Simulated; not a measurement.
## (KF)1(LiCl)3 [001] superlattice, started as rocksalt type: relaxing the cell for a phonon run

It takes space group P4/mmm (No. 123, tetragonal). Conventional cell: a = 3.513 Å, b = 3.513 Å, c = 10.789 Å, α = 90.00°, β = 90.00°, γ = 90.00°. Nearest to Cl lie 5 Li at 2.46 to 2.48 Å and 1 K at 2.93 Å. Nearest to Cl lie 6 Li at 2.48 to 2.49 Å. Nearest to F lie 4 K at 2.48 Å. Nearest to K lie 4 F at 2.48 Å and 2 Cl at 2.93 Å. Nearest to Li lie 5 Cl at 2.48 to 2.49 Å. Nearest to Li lie 6 Cl at 2.46 to 2.48 Å. Farther neighbours and most contacts between anions are not listed.

```xyz
8
Lattice="2.4837 2.4837 0.0000 -2.4837 2.4837 0.0000 0.0000 0.0000 10.7887" Properties=species:S:1:pos:R:3 pbc="T T T"
Cl    0.0000    0.0000    2.9329
Cl    0.0000    2.4837    5.3944
Cl    0.0000    0.0000    7.8558
F     0.0000    2.4837    0.0000
K     0.0000    0.0000    0.0000
Li    0.0000    2.4837    2.9052
Li    0.0000    0.0000    5.3944
Li    0.0000    2.4837    7.8836
```

- method: DFT LDA, scalar-relativistic, plane waves, PAW
- program: unnamed code
- settings of one run: cutoff 420 eV, 8×8×2 k-mesh, fixed occupations
- cost: 4 runs, 23 s in all on 4 threads of Arm Neoverse V2, shared host (the runs of this entry)
- notes: The structure was built from a prototype and need not be the compound’s stable phase. The starting cell was built on a prototype and not taken from a measurement, so the phase need not exist.
- space group after relaxation (within 0.01 Å): P4/mmm
- lattice constant a: 3.513 Å
- lattice constant b: 3.513 Å
- lattice constant c: 10.789 Å
- volume per atom: 16.6 Å³
- gap on the k-mesh: 5.95 eV

The largest force component left is 0.36 meV/Å and the pressure is 0.003 GPa, within the tolerances set. The cell now holds 16.64 Å³/atom. The relaxation keeps the symmetry of its start, so it says nothing on stability against lower symmetry.

[Logs are printed without paths, hosts, clocks, repeated set-up lines and the standing remarks that a program may print on its own settings, such as how far it seeks lower states.]

[Hosts, paths, dates, database ids (printed as entryN), source tags and the programs' standing remarks are cut or masked in the printed files.]
